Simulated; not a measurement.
**Stretching the linear Cd chain**

Wanted: energy, moment and open channels of the linear Cd chain from 12 % compression to 30 % stretch.

Main program and level: unnamed code; DFT PBE, plane waves, PAW; relaxation of a chain's period, in the first sound run; inputs show where later runs differ.

## (1) Set-up

The cell holds 1 atom: 1 Cd. Its edges and angles: a = 7.500 Å, b = 7.500 Å, c = 2.678 Å, α = 90.0°, β = 90.0°, γ = 90.0°. Vacuum lies along a and b. The structure's axis is c.

## (2) Relaxing the period

Band widths follow the bond lengths, so the chain is relaxed first. The atoms and the third cell vector are free; the box across stays fixed as vacuum. Moments are seeded so that a magnetic state can form if it lies lower. A Fermi-Dirac smearing is set since the result may be a metal. The pressure printed is a third of the stress's trace over the whole box, vacuum included; only the stress along the axis is relaxed.

The input, input.yaml:

```yaml
crystal:
  lattice:
    - [7.5, 0.0, 0.0]
    - [0.0, 7.5, 0.0]
    - [0.0, 0.0, 2.6784]
  atoms:
    - { symbol: Cd, position: [0.5, 0.5, 0.0], spin: 0.5 }
magnetization:
  spin_polarized: true
kpoints:
  mp_grid: { grid: [1, 1, 30] }
scf:
  occupations: { method: fermi_dirac, width: 0.05 }
hamiltonian:
  xc: pbe
relax:
  cell: { fix: [a, b, alpha, beta, gamma] }
  max_steps: 60
```

Launch:

```console
> dft run input.yaml --threads 4 --pin off --max-ram 8192MiB --backend cpu --events-out ev --progress --plain --runs-dir out
```

Numbers of over 12 decimals in the logs are rounded to 6 here.

Output:

```text
Engine: dft, aarch64-unknown-linux-gnu
Pseudopotentials: kind: paw
Pseudopotential: Cd, paw, valence charge 20, recommended cutoff 420 eV (normal), Cd.paw
Functional definition: PBE
  parameter kappa = 0.804
  parameter beta = 0.066725
  exchange = pbe_x(kappa = kappa, mu = beta*pi^2/3)
  correlation = pbe_c(beta = beta)
Crystal: 1 atoms, lattice volume = 150.660 Å³
Basis set: ecut = 420 eV, 3009 PW (Γ), exchange–correlation on 108×108×36 points (8 copies of the dense FFT grid, shifted against one another)
Bands: 15, of which v1, the nominal top of the filled ones, is band 10 counted from 1 (9 counted from 0)
Symmetry: 16 space group operations
Space group: P4/mmm (ITA 123), of the structure as read, at distance tolerance 5.3e-5 Å
Magnetic group: BNS 123.339 (UNI 999), of the structure as read, at distance tolerance 5.3e-5 Å
k-points: 16 of 30
Non-local potential: Cd, projectors of the file, l = 0: 3, l = 1: 2, l = 2: 2, l = 3: 1
PAW form: soft (Blöchl's): semilocal exchange-correlation on the pseudo side does not see the compensation charge
PAW one-centre angular grid: Cd, 590 points (default); XC on 64 Gauss nodes
Initial density: superposition of atomic densities (neutral atoms: chi_scale 0, normalization atom)
Starting moments: Σ|m| = 0.5 μB on 1 of 1 site
Initial wavefunctions: pseudopotential atomic-orbital guess
Functional: x = pbe(κ = 0.804, μ = 0.219515), c = pbe(β = 0.066725)
iter 1 solved again at ethr=7.98e-4 eV; its pass at ethr=3.10e-3 eV (dr2=1.60e-1 eV) is discarded
SCF iter   1: F=—  HF=-8253.702353 eV  |F-HF|=—  |Δ(HF+E_count)|=         —  Δρ=1.49e-2 (↑1.49e-2 ↓1.11e-2)  dr2=1.66e-1  dr2_m=2.10e-1  M=0.028 μB ∫|m|=0.032 μB  β_m=0.30  ethr=7.98e-4  ⟨swp⟩=1.0  Hψ=3226  notcnv=0
preconditioner: auto → LDOS  [metal: Δε(μ)=0.112 eV  Ē_g=11.846 eV  σ=0.050 eV  W_gap=0.44  n_scr=20 (ndim 8)  ℏωp=10.5 eV  f_vac=0.711  D(μ)=0.66/eV (n_scr^D=4)]
spin=Collinear: LDOS preconditioning applied to the charge; magnetization (m = ρ↑ − ρ↓) channel mixes plain (no charge-response kernel on spin).
SCF iter   2: F=—  HF=-8253.701094 eV  |F-HF|=—  |Δ(HF+E_count)|=   1.26e-3  Δρ=9.73e-3 (↑9.73e-3 ↓8.83e-3)  dr2=7.64e-2  dr2_m=1.07e-1  M=0.026 μB ∫|m|=0.028 μB  β_m=0.30  ethr=7.98e-4  ⟨swp⟩=2.0  Hψ=602  notcnv=0
SCF iter   3: F=—  HF=-8253.699319 eV  |F-HF|=—  |Δ(HF+E_count)|=   1.77e-3  Δρ=6.99e-3 (↑5.76e-3 ↓6.99e-3)  dr2=1.04e-2  dr2_m=5.48e-2  M=0.025 μB ∫|m|=0.025 μB  β_m=0.30  ethr=3.82e-4  ⟨swp⟩=2.4  Hψ=919  notcnv=0  defer=7
SCF iter   4: F=—  HF=-8253.705304 eV  |F-HF|=—  |Δ(HF+E_count)|=   5.99e-3  Δρ=4.66e-3 (↑4.66e-3 ↓4.40e-3)  dr2=1.96e-3  dr2_m=2.80e-2  M=0.020 μB ∫|m|=0.021 μB  β_m=0.30  ethr=5.18e-5  ⟨swp⟩=2.5  Hψ=908  notcnv=0  defer=13
SCF iter   5: F=—  HF=-8253.708940 eV  |F-HF|=—  |Δ(HF+E_count)|=   3.64e-3  Δρ=3.27e-3 (↑3.20e-3 ↓3.27e-3)  dr2=5.83e-4  dr2_m=1.44e-2  M=0.016 μB ∫|m|=0.017 μB  β_m=0.30  ethr=9.80e-6  ⟨swp⟩=2.0  Hψ=726  notcnv=0  defer=13
SCF iter   6: F=—  HF=-8253.710380 eV  |F-HF|=—  |Δ(HF+E_count)|=   1.44e-3  Δρ=2.31e-3 (↑2.31e-3 ↓2.31e-3)  dr2=6.10e-5  dr2_m=7.36e-3  M=0.014 μB ∫|m|=0.014 μB  β_m=0.30  ethr=2.91e-6  ⟨swp⟩=2.3  Hψ=791  notcnv=0  defer=13
SCF iter   7: F=—  HF=-8253.711090 eV  |F-HF|=—  |Δ(HF+E_count)|=   7.10e-4  Δρ=1.65e-3 (↑1.65e-3 ↓1.65e-3)  dr2=3.60e-6  dr2_m=3.77e-3  M=0.011 μB ∫|m|=0.011 μB  β_m=0.30  ethr=3.05e-7  ⟨swp⟩=2.0  Hψ=788  notcnv=0  defer=13
Mixer restart at iter 7: flushing history
spin-set hold released at iteration 7 (site moments contracting): the magnetisation degrees of freedom join the quasi-Newton model from the next iteration; the mixer history was flushed
SCF iter   8: F=—  HF=-8253.711442 eV  |F-HF|=—  |Δ(HF+E_count)|=   3.51e-4  Δρ=1.18e-3 (↑1.18e-3 ↓1.18e-3)  dr2=2.18e-6  dr2_m=1.93e-3  M=0.010 μB ∫|m|=0.010 μB  β_m=0.65  ethr=1.80e-8  ⟨swp⟩=2.3  Hψ=760  notcnv=0  defer=13
SCF iter   9: F=—  HF=-8253.711819 eV  |F-HF|=—  |Δ(HF+E_count)|=   3.78e-4  Δρ=1.84e-5 (↑1.84e-5 ↓1.81e-5)  dr2=6.82e-8  dr2_m=4.45e-7  M=0.004 μB ∫|m|=0.004 μB  β_m=0.82  ethr=1.09e-8  ⟨swp⟩=3.4  Hψ=1008  notcnv=0  defer=13
SCF iter  10: F=—  HF=-8253.711801 eV  |F-HF|=—  |Δ(HF+E_count)|=   1.88e-5  Δρ=1.15e-5 (↑1.15e-5 ↓1.08e-5)  dr2=2.07e-8  dr2_m=1.68e-7  M=0.002 μB ∫|m|=0.002 μB  β_m=0.91  ethr=3.41e-10  ⟨swp⟩=4.3  Hψ=1420  notcnv=0
SCF iter  11: F=—  HF=-8253.711802 eV  |F-HF|=—  |Δ(HF+E_count)|=   1.47e-6  Δρ=9.05e-6 (↑6.88e-6 ↓9.05e-6)  dr2=1.24e-7  dr2_m=5.00e-8  M=0.001 μB ∫|m|=0.001 μB  β_m=0.80  ethr=1.03e-10  ⟨swp⟩=4.0  Hψ=1418  notcnv=0
SCF iter  12: F=—  HF=-8253.711803 eV  |F-HF|=—  |Δ(HF+E_count)|=   4.07e-7  Δρ=3.30e-6 (↑3.30e-6 ↓2.75e-6)  dr2=2.76e-9  dr2_m=1.19e-8  M=0.001 μB ∫|m|=0.001 μB  β_m=0.87  ethr=1.03e-10  ⟨swp⟩=1.8  Hψ=1535  notcnv=0
SCF iter  13: F=—  HF=-8253.711803 eV  |F-HF|=—  |Δ(HF+E_count)|=   1.23e-7  Δρ=7.99e-7 (↑7.99e-7 ↓6.45e-7)  dr2=1.87e-10  dr2_m=6.68e-10  M=0.000 μB ∫|m|=0.000 μB  β_m=0.90  ethr=1.38e-11  ⟨swp⟩=4.0  Hψ=1210  notcnv=0
SCF iter  14: F=-8253.711803 eV  HF=-8253.711803 eV  |F-HF|=6.91e-11  |Δ(HF+E_count)|=   7.34e-9  Δρ=1.08e-7 (↑1.08e-7 ↓9.11e-8)  dr2=1.16e-11  dr2_m=1.19e-11  M=0.000 μB ∫|m|=0.000 μB  ethr=1.00e-12  ⟨swp⟩=3.0  Hψ=1123  notcnv=0
WARN: the starting moments were not kept: the SCF closed with an absolute magnetisation of 2.1e-5 μB, where they sum to 0.5 μB in size (1 site). That is at most 0.1 of that sum. Measured as dr2_m measures the in/out step, that magnetisation stands 2.0e-11 eV from none, at or under the dr2_threshold of 1.0e-7 eV: it is no larger than a step whose dr2_m would equal this threshold. The system may hold no moment; this SC [...]
SCF 1 converged in 14 iterations: F = -8253.711803 eV  dr2 = 1.16e-11
  greatest PAW one-centre occupation: 1.000 electrons in one spin orbital (limit 2), on the Cd atom at site 0 (counted from 0), in its partial waves of l = 0
relax step   1: F+E_penalty+E_count = -8253.71180265 eV  Δ(F+E_penalty+E_count) = +0.000e0 eV  max|allowed force component| = 0.000e0 eV/Å  Δτ_max = 0.0000 Å  P = +0.725 GPa  Ω = 150.660 Å³  fix = [a, b, alpha, beta, gamma]  reactions: a -0.113, b -0.113 GPa  (14 SCF iters, dr2 threshold 1.00e-7 eV, accepted)
Crystal: 1 atoms, lattice volume = 156.965 Å³
Basis set: ecut = 420 eV, 3129 PW (Γ), exchange–correlation on 108×108×36 points (8 copies of the dense FFT grid, shifted against one another)
Initial density: handed on by an earlier stage of this run
Starting moments: Σ|m| = 0.5 μB on 1 of 1 site; this step starts from the density that it was given
Initial wavefunctions: those handed on with the density
[...]
relax step   5: F+E_penalty+E_count = -8253.82057499 eV  Δ(F+E_penalty+E_count) = -1.236e-2 eV  max|allowed force component| = 0.000e0 eV/Å  Δτ_max = 0.0000 Å  P = -0.077 GPa  Ω = 173.786 Å³  energy of the carried Pulay correction = -1.282e-3 eV  fix = [a, b, alpha, beta, gamma]  reactions: a -0.162, b -0.162 GPa  (7 SCF iters, dr2 threshold 1.00e-7 eV, accepted)
relax step   6: F+E_penalty+E_count = -8253.82059414 eV  Δ(F+E_penalty+E_count) = -1.914e-5 eV  max|allowed force component| = 0.000e0 eV/Å  Δτ_max = 0.0000 Å  P = -0.138 GPa  Ω = 176.373 Å³  energy of the carried Pulay correction = -1.411e-3 eV  fix = [a, b, alpha, beta, gamma]  reactions: a -0.169, b -0.169 GPa  (7 SCF iters, dr2 threshold 2.16e-8 eV, accepted)
relax step   7: F+E_penalty+E_count = -8253.82092017 eV  Δ(F+E_penalty+E_count) = -3.260e-4 eV  max|allowed force component| = 0.000e0 eV/Å  Δτ_max = 0.0000 Å  P = -0.112 GPa  Ω = 175.291 Å³  energy of the carried Pulay correction = -1.357e-3 eV  fix = [a, b, alpha, beta, gamma]  reactions: a -0.166, b -0.166 GPa  (6 SCF iters, dr2 threshold 1.48e-8 eV, accepted)
relax step   8: F+E_penalty+E_count = -8253.82720282 eV  Δ(F+E_penalty+E_count) = -6.283e-3 eV  max|allowed force component| = 0.000e0 eV/Å  Δτ_max = 0.0000 Å  P = -0.040 GPa  Ω = 175.291 Å³  fix = [a, b, alpha, beta, gamma]  reactions: a -0.153, b -0.153 GPa  stress off target by 1.87e-1 GPa on what of the cell is left free  SCF on the basis re-selected at this cell (its energy is not comparable with the rows above)  (7 SCF iters)
relax step   9: F+E_penalty+E_count = -8253.82962527 eV  Δ(F+E_penalty+E_count) = -2.422e-3 eV  max|allowed force component| = 0.000e0 eV/Å  Δτ_max = 0.0000 Å  P = -0.065 GPa  Ω = 178.077 Å³  energy of the carried Pulay correction = -1.304e-4 eV  fix = [a, b, alpha, beta, gamma]  reactions: a -0.153, b -0.153 GPa  (7 SCF iters, dr2 threshold 8.76e-8 eV, accepted)
relax step  10: F+E_penalty+E_count = -8253.83106098 eV  Δ(F+E_penalty+E_count) = -1.436e-3 eV  max|allowed force component| = 0.000e0 eV/Å  Δτ_max = 0.0000 Å  P = -0.092 GPa  Ω = 182.000 Å³  energy of the carried Pulay correction = -3.083e-4 eV  fix = [a, b, alpha, beta, gamma]  reactions: a -0.152, b -0.152 GPa  (7 SCF iters, dr2 threshold 3.00e-8 eV, accepted)
relax step  11: F+E_penalty+E_count = -8253.83113019 eV  Δ(F+E_penalty+E_count) = -6.921e-5 eV  max|allowed force component| = 0.000e0 eV/Å  Δτ_max = 0.0000 Å  P = -0.099 GPa  Ω = 183.273 Å³  energy of the carried Pulay correction = -3.647e-4 eV  fix = [a, b, alpha, beta, gamma]  reactions: a -0.152, b -0.152 GPa  (7 SCF iters, accepted)
iter 1 solved again at ethr=9.67e-8 eV; its pass at ethr=3.10e-3 eV (dr2=1.93e-5 eV) is discarded
SCF iter   1: F=—  HF=-8253.831447 eV  |F-HF|=—  |Δ(HF+E_count)|=         —  Δρ=2.20e-5 (↑2.20e-5 ↓2.20e-5)  dr2=6.31e-7  dr2_m=5.22e-14  M=-0.000 μB ∫|m|=0.000 μB  β_m=0.30  ethr=9.67e-8  ⟨swp⟩=3.0  Hψ=3826  notcnv=0
preconditioner: auto → Resta (q_TF=auto, 1.886 Å⁻¹)  ε∞=1.7  [insulator: Δε(μ)=0.993 eV  Ē_g=11.160 eV  σ=0.050 eV  W_gap=1.00  n_scr=20 (ndim 8)  ℏωp=9.5 eV  f_vac=0.720  D(μ)=0.00/eV (n_scr^D=0)  ε∞_Penn≈1.7  vacuum switching on, ρ_ref=9.0e-3 e/Å³]
spin=Collinear: Resta preconditioning applied to the charge; magnetization (m = ρ↑ − ρ↓) channel mixes plain (no charge-response kernel on spin).
SCF iter   2: F=—  HF=-8253.831436 eV  |F-HF|=—  |Δ(HF+E_count)|=   1.06e-5  Δρ=1.45e-5 (↑1.45e-5 ↓1.45e-5)  dr2=2.56e-7  dr2_m=6.16e-14  M=-0.000 μB ∫|m|=0.000 μB  β_m=0.52  ethr=3.16e-9  ⟨swp⟩=2.4  Hψ=710  notcnv=0
SCF iter   3: F=—  HF=-8253.831439 eV  |F-HF|=—  |Δ(HF+E_count)|=   2.48e-6  Δρ=3.18e-6 (↑3.17e-6 ↓3.18e-6)  dr2=1.13e-8  dr2_m=5.64e-14  M=-0.000 μB ∫|m|=0.000 μB  β_m=0.55  ethr=1.28e-9  ⟨swp⟩=2.5  Hψ=736  notcnv=0
SCF iter   4: F=—  HF=-8253.831439 eV  |F-HF|=—  |Δ(HF+E_count)|=   3.60e-7  Δρ=4.04e-7 (↑4.04e-7 ↓4.04e-7)  dr2=3.44e-10  dr2_m=9.60e-15  M=-0.000 μB ∫|m|=0.000 μB  β_m=0.78  ethr=5.65e-11  ⟨swp⟩=2.8  Hψ=852  notcnv=0
SCF iter   5: F=-8253.831439 eV  HF=-8253.831439 eV  |F-HF|=7.28e-11  |Δ(HF+E_count)|=   2.96e-7  Δρ=2.00e-8 (↑2.00e-8 ↓1.92e-8)  dr2=2.91e-12  dr2_m=4.68e-16  M=-0.000 μB ∫|m|=0.000 μB  ethr=1.00e-12  ⟨swp⟩=3.7  Hψ=1971  notcnv=0
the starting moments were not kept: the SCF closed with an absolute magnetisation of 5.4e-9 μB, where they sum to 0.5 μB in size (1 site). That is at most 0.1 of that sum. Measured as dr2_m measures the in/out step, that magnetisation stands 5.3e-18 eV from none, at or under the dr2_threshold of 1.0e-11 eV: it is no larger than a step whose dr2_m would equal this threshold.
SCF 12 converged in 5 iterations: F = -8253.831439 eV  dr2 = 2.91e-12
relax step  12: F+E_penalty+E_count = -8253.83143947 eV  Δ(F+E_penalty+E_count) = -3.093e-4 eV  max|allowed force component| = 0.000e0 eV/Å  Δτ_max = 0.0000 Å  P = -0.101 GPa  Ω = 183.273 Å³  fix = [a, b, alpha, beta, gamma]  reactions: a -0.152, b -0.152 GPa  stress off target by 2.82e-3 GPa on what of the cell is left free  SCF on the basis re-selected at this cell (its energy is not comparable with the rows above)  (5 SCF iters)
basis re-selected at this cell: Δ(F+E_penalty+E_count) = -3.093e-4 eV, ΔP = -0.001 GPa vs the last step (what re-selecting the basis moved, of the pressure what is left beyond the Pulay correction that the steps carried, after the strain that the cell walked since its last selection, with what the two solves' SCF thresholds leave and, on support functions, any second-order correction that the steps lacked; it is no measure of the basis error at this ecutwfc). This SCF's stress stands 2.82e-3 GPa from its target on what of the cell is left free (relax.cell.stress_tol is 5.00e-2 GPa) and its largest allowed force component is 0.00e0 eV/Å (relax.f_tol is 1.00e-2 eV/Å): [rest of the remark cut]
SCF converged after 5 iterations
Magnetization: -0.0000 μB (10.0000 up, 10.0000 down)
Absolute magnetization: 0.0000 μB (∫|ρ↑−ρ↓|, with the PAW one-centre terms)
Spin contamination: 0.0000 ħ² per cell (⟨S²⟩ above its minimum at these occupations)
Per-site moments (μB) at R_I (Å): [(7.582043922172022e-10, 1.343999)]
Free energy (F): -8253.831439 eV
Harris-Foulkes:  -8253.831439 eV  (|F-HF|=7.28e-11)
Internal energy: -8253.831436 eV  (E = F + TS)
E sigma→0 (E₀):  -8253.831438 eV
Entropy (-TS):   -0.000004 eV (-0.004 meV/atom)
Fermi energy:    -0.993980 eV
--- Per-component energies (eV) ---
  E_band       = -700.195718
  E_kinetic    = 505.116093
  E_local      = -6491.842938  (includes V_loc(G=0)·N_el)
  E_nonlocal   = 31.758543
  E_hartree    = 3007.479310
  E_xc         = -175.516512
  E_vxc        = -219.748124  (∫ρ·V_xc dr)
  E_paw        = -4082.991422  (= ΣΔE_a)
  E_vpaw       = -540.437791  (= ΣTr[D̂ρ^β])
  E_aug_tail   = 0.000014  (compensation charges beyond the density's cutoff)
  E_ewald      = -1047.834524
  E_smearing   = -0.000004  (= −TS)
  E_closure    = -0.000000  (closes the sum)
  Σ components = -8253.831439   (vs F -8253.831439, Δ=0.00e0)
--- Forces (eV/Å), atoms counted from 1 ---
  atom   1  Cd     0.00000000     0.00000000     0.00000000
  max |Σ_I F_I| component: 2.27e-28 eV/Å
--- Stress (GPa, compression-positive) ---
       -0.152394       0.000000       0.000000
        0.000000      -0.152394       0.000000
        0.000000       0.000000       0.002823
  P = ⅓ Tr σ = -0.1007 GPa (-1.007 kbar)
--- Relaxed structure (10 steps of the walk, 10 accepted, 2 SCFs on fresh bases) ---
  F+E_penalty+E_count = -8253.83143947 eV   max|allowed force component| = 0.000e0 eV/Å   (the final SCF, on the basis selected at the relaxed cell)
  cell:  # Å, volume = 183.2726 Å³
    - [7.5, 0.0, 0.0]
    - [0.0, 7.5, 0.0]
    - [0.0, 0.0, 3.258179]
  atoms:
    - { symbol: Cd, position: [0.5, 0.5, 0.0] }
```

Wall time 14 s (4 threads of Arm Neoverse V2, shared host); peak memory 0.42 GiB; 50 s of CPU time.

Step by step:

```csv
step,energy less that of the first step (eV),largest force component (eV/Å),pressure (GPa),volume (Å³)
1,0.0000,0.0000,0.72,150.66
2,-0.0657,0.0000,0.26,156.96
3,-0.0871,0.0000,0.03,161.98
4,-0.0964,0.0000,0.02,166.44
5,-0.1088,0.0000,-0.08,173.79
6,-0.1088,0.0000,-0.14,176.37
7,-0.1091,0.0000,-0.11,175.29
8*,-0.1154,0.0000,-0.04,175.29
9,-0.1178,0.0000,-0.07,178.08
10,-0.1193,0.0000,-0.09,182.00
11,-0.1193,0.0000,-0.10,183.27
12*,-0.1196,0.0000,-0.10,183.27
```

Relaxation steps marked * repeat the geometry before them on a plane-wave basis chosen anew for their cell, so energy and pressure can jump there.

```csv
cell as run,before,after,change
c (Å),2.678,3.258,+21.6 %
```

Final coordinates:

```cif
data_structure
_symmetry_space_group_name_H-M 'P 1'
_symmetry_Int_Tables_number 1
_cell_length_a 7.5000
_cell_length_b 7.5000
_cell_length_c 3.2582
_cell_angle_alpha 90.000
_cell_angle_beta 90.000
_cell_angle_gamma 90.000
_cell_volume 183.27
loop_
_atom_site_label
_atom_site_type_symbol
_atom_site_fract_x
_atom_site_fract_y
_atom_site_fract_z
_atom_site_occupancy
Cd1 Cd 0.50000 0.50000 0.00000 1
```

This step gave:

| Quantity | Value |
| --- | --- |
| cell length along the wire | 3.258 Å |

The cell's length comes to 3.258 Å with no moment. That is +22 % against the start, more than a small adjustment.

The cell grew by 21.6 % in its periodic edges.

(Continued in part 2 of 3.)

[Logs are printed without paths, hosts, clocks, repeated set-up lines and the standing remarks that a program may print on its own settings, such as how far it seeks lower states.]

[Hosts, paths, dates, database ids (printed as entryN), source tags and the programs' standing remarks are cut or masked in the printed files.]
